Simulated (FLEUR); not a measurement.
```xyz
5
Lattice="2.709 0.000 0.000 0.000 2.709 0.000 0.000 0.000 21.248" Properties=species:S:1:pos:R:3 subject="Collinear magnetic orders of 2 ML Fe on Ir(001), 3 substrate layers with FLEUR" method="PBEsol; all-electron FLAPW film, Dirac cores, scalar-relativistic bands (and 1 further level or step)" program="FLEUR MaX-R8.1" settings_of_one_run="kmax 3.63 1/bohr, gmax 10.9 1/bohr, muffin tin radii Ir: 2.43, Fe: 2.26 bohr, lmax Ir: [10, 8], Fe: [8, 6], hist occupations, smearing width 0.08 eV, mixer Anderson, mixing 0.03, max iterations 120, stop 2.00e-5 me/bohr³, film mode on, collinear spin, 10×10×1 k-mesh, mesh matched on, starting moments 0 0 0 2.8 2.8 μB" cost="5 runs, 7.5 min in all on 8 MPI ranks of AMD EPYC 9B45 (Zen 5), shared host (the runs of this entry)" notes="The run is spin-polarised, with a total moment of 5.47 μB a cell. Only 3 starts were tried; other patterns of signs, canted and longer-period orders were not. A substrate of 3 unrelaxed layers is a model; thickness and relaxation can move these numbers." lowest_state_found="ferromagnetic (initial ferro ++)" largest_site_spin_moment="2.96 μB" next_finished_state="ferrimagnetic, 145 meV a seeded atom higher" energy_gained_by_spin_polarisation="469 meV a seeded atom" orbital_moment_on_the_atom_of_largest_spin_along_its_spin_spin_orbit_run="0.0899 μB"
Ir    0.000    0.000    7.000
Ir    1.355    1.355    8.916
Ir    0.000    0.000   10.831
Fe    1.355    1.355   12.611
Fe    0.000    0.000   14.248
```

[Logs and program files are shortened in this print: banners, set-up blocks, solver, clock and traceback lines can be left out without a mark of their own.]

[Logs are printed without paths, hosts, clocks, repeated set-up lines and the standing remarks that a program may print on its own settings, such as how far it seeks lower states.]

[Hosts, paths, dates, database ids (printed as entryN), source tags and the programs' standing remarks are cut or masked in the printed files.]

[Where a cell is said to come from a database of computed structures, the database is the Materials Project.]
